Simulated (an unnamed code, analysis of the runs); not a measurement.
# Transmission past a defect: Cr wire of staggered 3-rings, divacancy of Cr and Cr, part 4 of 4

Aim: how much does this defect scatter, and at which energies?

unnamed code; DFT PBE, plane waves, PAW; relaxation of a wire's period (the session's first sound run).

So far. Step 3 (The perfect wire): At the computed energy nearest the Fermi level there are 6 channels a spin. Step 4 (Relaxing the junction): The largest force component on a free atom ends at 0.041 eV/Å, under the limit of 0.07.  6 atoms of the wire itself, hydrogen apart, moved by over 0.45 Å, up to 1.45 Å.

**5. The open system**

This step: DFT PBE, plane waves, PAW; transmission of a junction in a wire (unnamed code).

The cell is now read as a scatterer between two semi-infinite leads, named by two sites one period apart. The scattering states in its self-consistent potential are matched to the leads' states at each energy. One point across is taken, as for a wire in vacuum.

The input, input.yaml:

```yaml
crystal:
  lattice:
    - [9.593, 0.0, 0.0]
    - [0.0, 9.219, 0.0]
    - [0.0, 0.0, 26.0626822119]
  atoms:
    - { symbol: Cr, position: [0.428961979, 0.627903348, 0.0] }
    - { symbol: Cr, position: [0.428961979, 0.372075928, 0.0] }
    - { symbol: Cr, position: [0.642356304, 0.499989638, 0.0] }
    - { symbol: Cr, position: [0.357643696, 0.499989638, 0.071428571] }
    - { symbol: Cr, position: [0.571038021, 0.627903348, 0.071428571] }
    - { symbol: Cr, position: [0.571038021, 0.372075928, 0.071428571] }
    - { symbol: Cr, position: [0.428961979, 0.627903348, 0.142857143] }
    - { symbol: Cr, position: [0.428961979, 0.372075928, 0.142857143] }
    - { symbol: Cr, position: [0.642356304, 0.499989638, 0.142857143] }
    - { symbol: Cr, position: [0.357643696, 0.499989638, 0.214285714] }
    - { symbol: Cr, position: [0.571038021, 0.627903348, 0.214285714] }
    - { symbol: Cr, position: [0.571038021, 0.372075928, 0.214285714] }
    - { symbol: Cr, position: [0.4219574395, 0.6332564454, 0.285024758] }
    - { symbol: Cr, position: [0.4278004942, 0.3624158079, 0.2826093077] }
    - { symbol: Cr, position: [0.5936033871, 0.5001511546, 0.3042460247] }
    - { symbol: Cr, position: [0.3455733492, 0.5012016931, 0.3577989253] }
    - { symbol: Cr, position: [0.4937548838, 0.6328907589, 0.3849530883] }
    - { symbol: Cr, position: [0.5274703568, 0.3633233654, 0.3814183394] }
    - { symbol: Cr, position: [0.4156233048, 0.5043859082, 0.4625940019] }
    - { symbol: Cr, position: [0.6644133387, 0.4958540604, 0.4150820395] }
    - { symbol: Cr, position: [0.5733816559, 0.6390005194, 0.4951360361] }
    - { symbol: Cr, position: [0.5724831784, 0.3655429873, 0.4820914932] }
    - { symbol: Cr, position: [0.4171478824, 0.6192925293, 0.5528187988] }
    - { symbol: Cr, position: [0.4389319478, 0.3940419353, 0.5637797193] }
    - { symbol: Cr, position: [0.6447799851, 0.4799711651, 0.55654464] }
    - { symbol: Cr, position: [0.3529944132, 0.5052626085, 0.6433176654] }
    - { symbol: Cr, position: [0.5553038885, 0.6010750217, 0.6316748149] }
    - { symbol: Cr, position: [0.5745325195, 0.3687768784, 0.6438524313] }
    - { symbol: Cr, position: [0.428961979, 0.627903348, 0.714285714] }
    - { symbol: Cr, position: [0.428961979, 0.372075928, 0.714285714] }
    - { symbol: Cr, position: [0.642356304, 0.499989638, 0.714285714] }
    - { symbol: Cr, position: [0.357643696, 0.499989638, 0.785714286] }
    - { symbol: Cr, position: [0.571038021, 0.627903348, 0.785714286] }
    - { symbol: Cr, position: [0.571038021, 0.372075928, 0.785714286] }
    - { symbol: Cr, position: [0.428961979, 0.627903348, 0.857142857] }
    - { symbol: Cr, position: [0.428961979, 0.372075928, 0.857142857] }
    - { symbol: Cr, position: [0.642356304, 0.499989638, 0.857142857] }
    - { symbol: Cr, position: [0.357643696, 0.499989638, 0.928571429] }
    - { symbol: Cr, position: [0.571038021, 0.627903348, 0.928571429] }
    - { symbol: Cr, position: [0.571038021, 0.372075928, 0.928571429] }
kpoints:
  mp_grid: { grid: [1, 1, 4] }
scf:
  occupations: { method: fermi_dirac, width: 0.05 }
hamiltonian:
  xc: pbe
output:
  transmission:
    e_range: [-1.5, 1.5]
    de: 0.05
    kmesh: [1, 1]
    reduced_basis: true
    leads: [[34, 0]]
  dos: { projected: true, e_range: [-4, 3] }
  write_potential: true
  write_density: true
  volumetric_format: npy
  elf: true
basis:
  ecutwfc: "340 eV"
```

Command:

```sh
> dft run input.yaml --threads 8 --pin off --max-ram 16384MiB --backend cpu --events-out ev --progress --plain --runs-dir out
```

Numbers of over 12 decimals in the logs are rounded to 6 here.

Output:

```text
[...]
Crystal: 40 atoms, lattice volume = 2304.928 Å³
Basis set: ecut = 340 eV, 32697 PW (Γ)
Bands: 336, of which v1, the nominal top of the filled ones, is band 280 counted from 1 (279 counted from 0)
Symmetry: 1 space group operations
[...]
k-points: 3 of 4 (time reversal used)
[...]
SCF iter   1: F=—  HF=-135031.531337 eV  |F-HF|=—  |Δ(HF+E_count)|=         —  Δρ=1.91e-2  dr2=6.28e1  ethr=1.77e-3  ⟨swp⟩=8.7  Hψ=4324  notcnv=0
[...]
SCF iter  15: F=-135030.000252 eV  HF=-135030.000252 eV  |F-HF|=3.01e-8  |Δ(HF+E_count)|=   4.54e-8  Δρ=1.08e-6  dr2=4.78e-8  ethr=1.79e-11  ⟨swp⟩=8.0  Hψ=2757  notcnv=0
SCF 1 converged in 15 iterations: F = -135030.000252 eV  dr2 = 4.78e-8
[...]
transmission: 30 of 180 steps passed
transmission: 60 of 180 steps passed
[...]
transmission: 180 of 180 steps passed
WARN: The output density's exchange-correlation potential varies sharply where the density is thin. Do not read a vacuum level from v_tot or v_xc, or from such a field of the output density. On a cell that repeats whose density bears no net charge and no dipole along the vacuum's axis use v_es (v_loc + v_h of the components); under efield.dipole_correction with no amplitude use v_es + v_field, which holds any externa [...]
SCF converged after 15 iterations
Free energy (F): -135030.000252 eV
[...]
Internal energy: -135029.597312 eV  (E = F + TS)
E sigma→0 (E₀):  -135029.798782 eV
Entropy (-TS):   -0.402939 eV (-10.073 meV/atom)
Fermi energy:    0.942585 eV
[...]
--- Band table (eV) ---
  k-point 0: bands = [... 276 lower, 0.7864, 0.8204, 0.8506, 0.9149, 0.9583, 1.0018, 1.0574, 1.1250, ... 52 higher]
  k-point 1: bands = [... 276 lower, 0.8150, 0.8326, 0.8837, 0.9237, 0.9618, 1.0018, 1.0389, 1.1010, ... 52 higher]
  k-point 2: bands = [... 276 lower, 0.8174, 0.8546, 0.9341, 0.9536, 0.9614, 0.9777, 1.0221, 1.0534, ... 52 higher]
--- Transmission ---
  basis      : 627 plane waves across, 30 finite elements along
  points     : 1, standing for a mesh of 1 x 1
[...]
crystal 0  : Cr6, at the sites [34, 0], period 3.7232 Å, over 14.89 Å; its Hamiltonian steps by up to 64.3 meV: too much for a lead, lay more layers or, if its atoms are ordered, name the step of that order
[...]
channels       : 6.000000e0 a spin
[...]
junction   : crystal 0 to crystal 0, 0.23 to 22.57 Å
    transmission   : 1.376366e0 a spin
    error estimate : 9.850544e-6 a spin from the reduction of the transverse basis, at the most 1.483373e-4 at -0.500000 eV
[...]
```

Wall time 13 min (8 threads of Arm Neoverse V2, shared host); peak memory 5.7 GiB; 46 min of CPU time.

This step gave:

```yaml
energy_at_zero_smearing: -135029.7988 eV
transmission_at_the_energy_nearest_the_fermi_level_one_spin: 1.376
step_of_the_lead_s_hamiltonian: 64.3 meV
```

Table of transmission, one spin by energy, zero at the Fermi level:

| energy (eV) | transmission, one spin |
| --- | --- |
| -1.50 | 1.11 |
| -1.40 | 0.794 |
| -1.30 | 1.37 |
| -1.20 | 1.24 |
| -1.10 | 1.31 |
| -1.00 | 1.54 |
| -0.90 | 1.23 |
| -0.80 | 1.87 |
| -0.65 | 1.63 |
| -0.60 | 1.72 |
| -0.55 | 1.36 |
| -0.45 | 0.989 |
| -0.35 | 1.04 |
| -0.25 | 1.08 |
| -0.15 | 1.26 |
| -0.05 | 1.33 |
| 0.00 | 1.38 |
| 0.05 | 1.52 |
| 0.15 | 1.46 |
| 0.25 | 1.09 |
| 0.35 | 0.205 |
| 0.45 | 0.191 |
| 0.55 | 0.587 |
| 0.65 | 0.913 |
| 0.80 | 2.43 |
| 0.90 | 2.09 |
| 1.00 | 1.16 |
| 1.10 | 1.21 |
| 1.20 | 1.54 |
| 1.25 | 1.57 |
| 1.30 | 0.701 |
| 1.40 | 0.260 |
| 1.50 | 0.403 |

Table of open channels of the lead, one spin by energy, zero at the Fermi level:

```
energy (eV)  open channels of the lead, one spin
      -1.50                                    5
      -1.40                                    5
      -1.30                                    7
      -1.20                                    7
      -1.10                                    9
      -1.00                                    7
      -0.90                                    6
      -0.80                                    6
      -0.65                                    6
      -0.55                                    8
      -0.45                                    4
      -0.35                                    4
      -0.25                                    4
      -0.15                                    4
      -0.05                                    5
       0.00                                    6
       0.05                                    6
       0.15                                    6
       0.25                                    5
       0.35                                    1
       0.45                                    1
       0.55                                    2
       0.65                                    2
       0.80                                    8
       0.90                                    6
       1.00                                    6
       1.10                                    4
       1.20                                    4
       1.30                                    4
       1.40                                    4
       1.50                                    3
```

Projected DOS an atom over height of the atomic layer and energy from the Fermi level.  broadened by a Gaussian of 0.15 eV, since few k-points sample the long cell.

Ten even steps from '_' (0.16 states/eV) to '@' (3.39 states/eV), each cell a mean:
```
====--++++++++====++++******======
======****%%**########%%%%**======
====++++**##**@@%%##%%%%**++++==++
======++++**##%%%%******++========
....::--++++%%**##++++++==::::....
....::--==--++**++==++====::......
::::::--::::----::::--::--::::::::
++======--::........::::--====++++
%%%%%%**==::::::::::----==**%%%%%%
****##++==::--::--::------********
********==--::::::::==::==********
==++==++++==::::::==++==++++======
::::::==++##----==******++----::::
..::::--==**++++++##**##++::......
--------==****######**##==--------
============######++==============
++++++++==--++++==----::--==++++++
==++++==--::--::::------==--======
........------::::::--==--::......
________..::::----......__________
::......__..::==--::..____......::
......::::::......______..::......
```
Columns: height of the atomic layer (Å) from 0 to 24.2 (not evenly spaced); rows upwards: energy from the Fermi level (eV) from -3.98 to 1.47.

ELF in the ca plane at fractional y = 0.496, with atoms of Cr within 0.2 Å of it. It is the smooth field of the valence electrons, not physical close to the nuclei.

Values, 13 rows by 16 columns, each cell a mean:
```
0.00 0.01 0.03 0.02 0.01 0.01 0.02 0.01 0.00 0.01 0.02 0.01 0.00 0.01 0.02 0.01
0.01 0.07 0.23 0.17 0.05 0.11 0.28 0.15 0.03 0.13 0.33 0.13 0.03 0.19 0.30 0.07
0.03 0.09 0.43 0.31 0.07 0.21 0.58 0.33 0.04 0.22 0.63 0.25 0.04 0.36 0.59 0.12
0.40 0.36 0.47 0.29 0.37 0.24 0.63 0.36 0.32 0.24 0.62 0.25 0.34 0.33 0.58 0.23
0.57 0.53 0.41 0.33 0.79 0.38 0.43 0.35 0.78 0.41 0.44 0.37 0.82 0.34 0.42 0.51
0.33 0.29 0.37 0.33 0.34 0.30 0.29 0.33 0.35 0.30 0.33 0.30 0.36 0.32 0.34 0.30
0.38 0.28 0.36 0.32 0.32 0.34 0.32 0.34 0.35 0.34 0.33 0.34 0.36 0.34 0.33 0.35
0.34 0.45 0.72 0.31 0.30 0.30 0.41 0.34 0.35 0.32 0.52 0.32 0.35 0.33 0.48 0.33
0.32 0.25 0.27 0.45 0.42 0.37 0.66 0.47 0.46 0.33 0.79 0.34 0.48 0.40 0.72 0.35
0.17 0.21 0.09 0.50 0.56 0.43 0.18 0.21 0.61 0.30 0.18 0.27 0.65 0.18 0.16 0.43
0.08 0.13 0.09 0.34 0.42 0.32 0.05 0.16 0.54 0.29 0.04 0.27 0.58 0.17 0.05 0.40
0.02 0.03 0.02 0.08 0.12 0.09 0.02 0.07 0.20 0.10 0.02 0.10 0.21 0.07 0.03 0.15
0.00 0.00 0.00 0.00 0.00 0.00 0.00 0.00 0.01 0.00 0.00 0.00 0.01 0.00 0.00 0.00
```
Columns run along c (16.0 Å, from fractional 0.39 to 1.00 of the cell), rows up along a (9.6 Å). Atoms in or near the plane, at fractional coordinates: Cr at (0.46, 0.42), Cr at (0.42, 0.66), Cr at (0.56, 0.64), Cr at (0.64, 0.35), Cr at (0.71, 0.64), Cr at (0.79, 0.36), Cr at (0.86, 0.64), Cr at (0.93, 0.36).

Valence density in the ca plane at fractional y = 0.496, with atoms of Cr within 0.2 Å of it. It is the smooth field of the valence electrons, not physical close to the nuclei.

Values in e/Å³, 13 rows by 16 columns, each cell a mean:
```
 0  0  0  0  0  0  0  0  0  0  0  0  0  0  0  0
 0  0  0  0  0  0  0  0  0  0  0  0  0  0  0  0
 0  0  0  0  0  0  0  0  0  0  0  0  0  0  0  0
 3  3  0  0  2  0  0  0  2  1  0  0  2  0  0  1
 7  6  0  1 11  2  0  0 11  3  0  2 12  1  0  5
 1  1  0  0  2  1  1  0  2  1  0  1  2  0  0  1
 0  1  2  0  1  0  0  0  0  0  0  0  0  0  0  0
 0  4 10  0  1  0  3  2  0  1  5  1  0  1  4  0
 1  1  1  0  0  0  8  4  0  1 10  1  0  3  9  0
 0  0  0  0  0  0  1  0  0  0  1  0  0  0  1  0
 0  0  0  0  0  0  0  0  0  0  0  0  0  0  0  0
 0  0  0  0  0  0  0  0  0  0  0  0  0  0  0  0
 0  0  0  0  0  0  0  0  0  0  0  0  0  0  0  0
```
Columns run along c (16.0 Å, from fractional 0.39 to 1.00 of the cell), rows up along a (9.6 Å). Atoms in or near the plane, at fractional coordinates: Cr at (0.46, 0.42), Cr at (0.42, 0.66), Cr at (0.56, 0.64), Cr at (0.64, 0.35), Cr at (0.71, 0.64), Cr at (0.79, 0.36), Cr at (0.86, 0.64), Cr at (0.93, 0.36).

Electrostatic potential energy in the ca plane at fractional y = 0.496, with atoms of Cr within 0.2 Å of it. With pseudopotentials it is smooth inside the atoms' cores, unlike the true potential.

Values in eV, 13 rows by 16 columns, each cell a mean:
```
  4   4   5   5   5   5   5   5   5   5   5   5   5   5   5   5
  3   3   4   5   4   4   5   5   4   5   5   5   4   5   5   5
 -2  -1   4   4   1   3   5   4   1   3   5   3   1   4   5   2
-24 -21   3   0 -22  -5   4   1 -20  -7   4  -4 -22   0   4 -12
-31 -28   0  -7 -38 -16   0  -5 -37 -19   1 -15 -38  -8   0 -27
-10  -8  -2  -3 -20  -6  -8  -3 -20  -8  -3  -6 -21  -3  -3 -12
 -2 -11 -20   0  -5  -2  -4   0  -1   1  -2   1  -1   0  -2   0
 -5 -23 -36  -3  -8  -4 -24 -16  -3  -6 -30  -9  -3 -14 -28  -3
-11  -9 -18   2   1  -1 -33 -25   1  -9 -38 -12   2 -20 -36  -2
 -2   2   2   5   5   3 -12  -6   4   1 -12   0   5  -3 -11   3
  2   4   4   5   5   4   2   3   5   4   3   4   5   4   3   5
  4   4   5   5   5   5   4   4   5   5   5   5   5   5   5   5
  4   4   5   5   5   5   5   5   5   5   5   5   5   5   5   5
```
Columns run along c (16.0 Å, from fractional 0.39 to 1.00 of the cell; values clipped at the 3rd and 97th percentile), rows up along a (9.6 Å). Atoms in or near the plane, at fractional coordinates: Cr at (0.46, 0.42), Cr at (0.42, 0.66), Cr at (0.56, 0.64), Cr at (0.64, 0.35), Cr at (0.71, 0.64), Cr at (0.79, 0.36), Cr at (0.86, 0.64), Cr at (0.93, 0.36).

The transmission at the computed energy nearest the Fermi level is 1.38, with 6 channels a spin open in the lead. The lead's Hamiltonian steps by 64.3 meV, which the program calls too much for a lead.

**6. Conductance and thermopower from T(E)**

This step: Landauer integrals over the computed T(E), interpolated linearly between its energies (analysis of the runs above).

Conductance and thermopower are moments of T(E) over the thermal window; sliding the window along E stands for a gate that leaves T(E) rigid.

This step gave:

* conductance at 300 K, interpolated from T(E): 1.403 G₀
* thermopower at 300 K: -3.439 μV/K
* Lorenz number over L0: 0.9994

T(E) held rigid; rough near sharp steps of T(E). Conductance at 300 K against shift of the leads' level:

shift of the leads' level (eV), conductance at 300 K (G₀) and a bar from the least value:
```
   -1.150       1.27 ################
   -1.050       1.43 ###################
   -1.000       1.42 ###################
   -0.900       1.28 #################
   -0.850       1.42 ###################
   -0.750       1.62 ######################
   -0.650       1.60 ######################
   -0.600       1.57 #####################
   -0.500       1.16 ###############
   -0.450       1.05 #############
   -0.350       1.04 #############
   -0.300       1.06 #############
   -0.200       1.16 ###############
   -0.100       1.37 ##################
   -0.050       1.38 ##################
    0.050       1.43 ###################
    0.100       1.42 ###################
    0.200       1.31 #################
    0.300       0.50 ####
    0.350       0.35 #
    0.450       0.27 
    0.500       0.26 
    0.600       0.75 ########
    0.650       1.00 ############
    0.750       1.89 ##########################
    0.850       2.10 ##############################
    0.900       1.92 ###########################
    1.000       1.30 #################
    1.050       1.19 ###############
    1.150       1.41 ###################
```

T(E) held rigid; rough near sharp steps of T(E). Table of thermopower at 300 K by shift of the leads' level:

shift of the leads' level (eV), thermopower at 300 K (μV/K) and a bar from the least value:
```
   -1.150       -3.9 ############
   -1.050       -4.7 ############
   -1.000        7.2 ##############
   -0.900       -6.3 ############
   -0.850      -18.0 ##########
   -0.750        2.9 #############
   -0.650       -0.2 #############
   -0.600       10.8 ###############
   -0.500       20.3 #################
   -0.450        8.4 ##############
   -0.350       -1.9 #############
   -0.300       -3.6 ############
   -0.200      -11.2 ###########
   -0.100       -5.5 ############
   -0.050       -1.0 #############
    0.050       -0.6 #############
    0.100        1.4 #############
    0.200       25.4 ##################
    0.300       91.3 ##############################
    0.350       18.8 ################
    0.450       40.6 #####################
    0.500      -69.0 
    0.600      -47.9 ####
    0.650      -46.1 ####
    0.750      -30.8 #######
    0.850        8.2 ##############
    0.900       18.3 ################
    1.000       23.6 #################
    1.050        2.2 #############
    1.150      -10.8 ###########
```

The two levels move by half the bias each and T(E) is held rigid. Current from the zero-bias T(E) against bias:

```csv
bias (V),current from the zero-bias T(E) (μA)
0.000,0
0.100,10.9
0.200,21.8
0.300,32.4
0.400,42.5
0.500,51.3
0.600,58.2
0.700,63.8
0.800,69.2
0.900,74.5
1.000,79.7
1.100,85.9
1.200,94.1
1.300,104
1.400,114
1.500,127
1.600,141
1.700,155
1.800,168
1.900,180
2.000,191
```

By hand, Mott's formula: S = −(π²k²T/3e) d ln T/dE, and π²k²T/3e = 7.33 μV/K × eV at 300 K. The computed T is 1.33 at -0.050 eV and 1.52 at +0.050 eV, so d ln T/dE ≈ 1.36 per eV and S ≈ -9.98 μV/K, against -3.44 from the integrals.

The thermopower is -3.44 μV/K. The Lorenz ratio is 1.00, where the Wiedemann-Franz law gives 1. Moving the level by up to 0.1 eV either way gives -5.5 to 1.4 μV/K.

**7. Bands of the perfect wire**

This step: DFT PBE, plane waves, PAW; channels and complex bands of a perfect wire; changed: hamiltonian.pseudopotentials = {"kind": "paw_fr"}, magnetization = {"noncollinear": true, "spin_orbit": true} (unnamed code).

System of this step: Cr wire of staggered 3-rings. The cell holds 6 atoms: 6 Cr. Cell: a = 9.593 Å, b = 9.219 Å, c = 3.723 Å, α = 90.0°, β = 90.0°, γ = 90.0°. Vacuum lies along a and b. The structure's axis is c.

The atoms of the run on the perfect lead are kept and the input is varied, to see whether the result depends on it.

The input, input.yaml:

```yaml
crystal:
  lattice:
    - [9.593, 0.0, 0.0]
    - [0.0, 9.219, 0.0]
    - [0.0, 0.0, 3.723240316]
  atoms:
    - { symbol: Cr, position: [0.428961979, 0.627903348, 0.0] }
    - { symbol: Cr, position: [0.428961979, 0.372075928, 0.0] }
    - { symbol: Cr, position: [0.642356304, 0.499989638, 0.0] }
    - { symbol: Cr, position: [0.357643696, 0.499989638, 0.5] }
    - { symbol: Cr, position: [0.571038021, 0.627903348, 0.5] }
    - { symbol: Cr, position: [0.571038021, 0.372075928, 0.5] }
kpoints:
  mp_grid: { grid: [1, 1, 22] }
scf:
  occupations: { method: fermi_dirac, width: 0.05 }
hamiltonian:
  xc: pbe
  pseudopotentials: { kind: paw_fr }
output:
  transmission:
    e_range: [-1.5, 1.5]
    de: 0.05
    kmesh: [1, 1]
    reduced_basis: true
    leads: [[0, 0]]
basis:
  ecutwfc: "340 eV"
magnetization:
  noncollinear: true
  spin_orbit: true
```

Output:

```text
Error: inconsistent input (output.transmission.reduced_basis, magnetization.noncollinear): a run with two-component spinors is solved on all plane waves alone: leave reduced_basis out
```

Elapsed: 0.07 s, on 8 threads; peak memory 0.082 GiB.

The program refused the input before any cycle.

The program's message: “Error: inconsistent input (output.transmission.reduced_basis, magnetization.noncollinear): a run with two-component spinors is solved on all plane waves alone: leave reduced_basis out”

**8. Outcome**

| Item | Value |
| --- | --- |
| conductance, divacancy of Cr and Cr | 1.40 G₀ |
| thermopower, divacancy of Cr and Cr | -3.44 μV/K |

What this shows: Summed over the computed window, 23 % of the lead's open channels pass the defect; the conductance at 300 K is 1.40 G₀. The energy step of 0.05 eV was too wide for the program's own thermal average, so the values at 300 K come from a linear interpolation of T(E) and are rough where T(E) is steep. Transport is coherent and elastic here: the atoms are frozen, so scattering by vibrations plays no part. In the perfect wire the moments were started parallel, and no opposed start was run. With divacancy of Cr and Cr several atoms of the wire itself moved far in the relaxation, so the changed stretch between the held leads may scatter as well as the defect. The free region is short: held atoms still bear up to 0.7 eV/Å after a relaxation. In 1 run the program finds the step of the lead's Hamiltonian too large, so longer leads may change the transmission. A junction with open d shells ran without spin, and none was tried there; atoms at the junction may want a moment. A cutoff under the files' recommended one was taken to save time; its effect on T(E) was not tested here.

[Logs are printed without paths, hosts, clocks, repeated set-up lines and the standing remarks that a program may print on its own settings, such as how far it seeks lower states.]

[Hosts, paths, dates, database ids (printed as entryN), source tags and the programs' standing remarks are cut or masked in the printed files.]
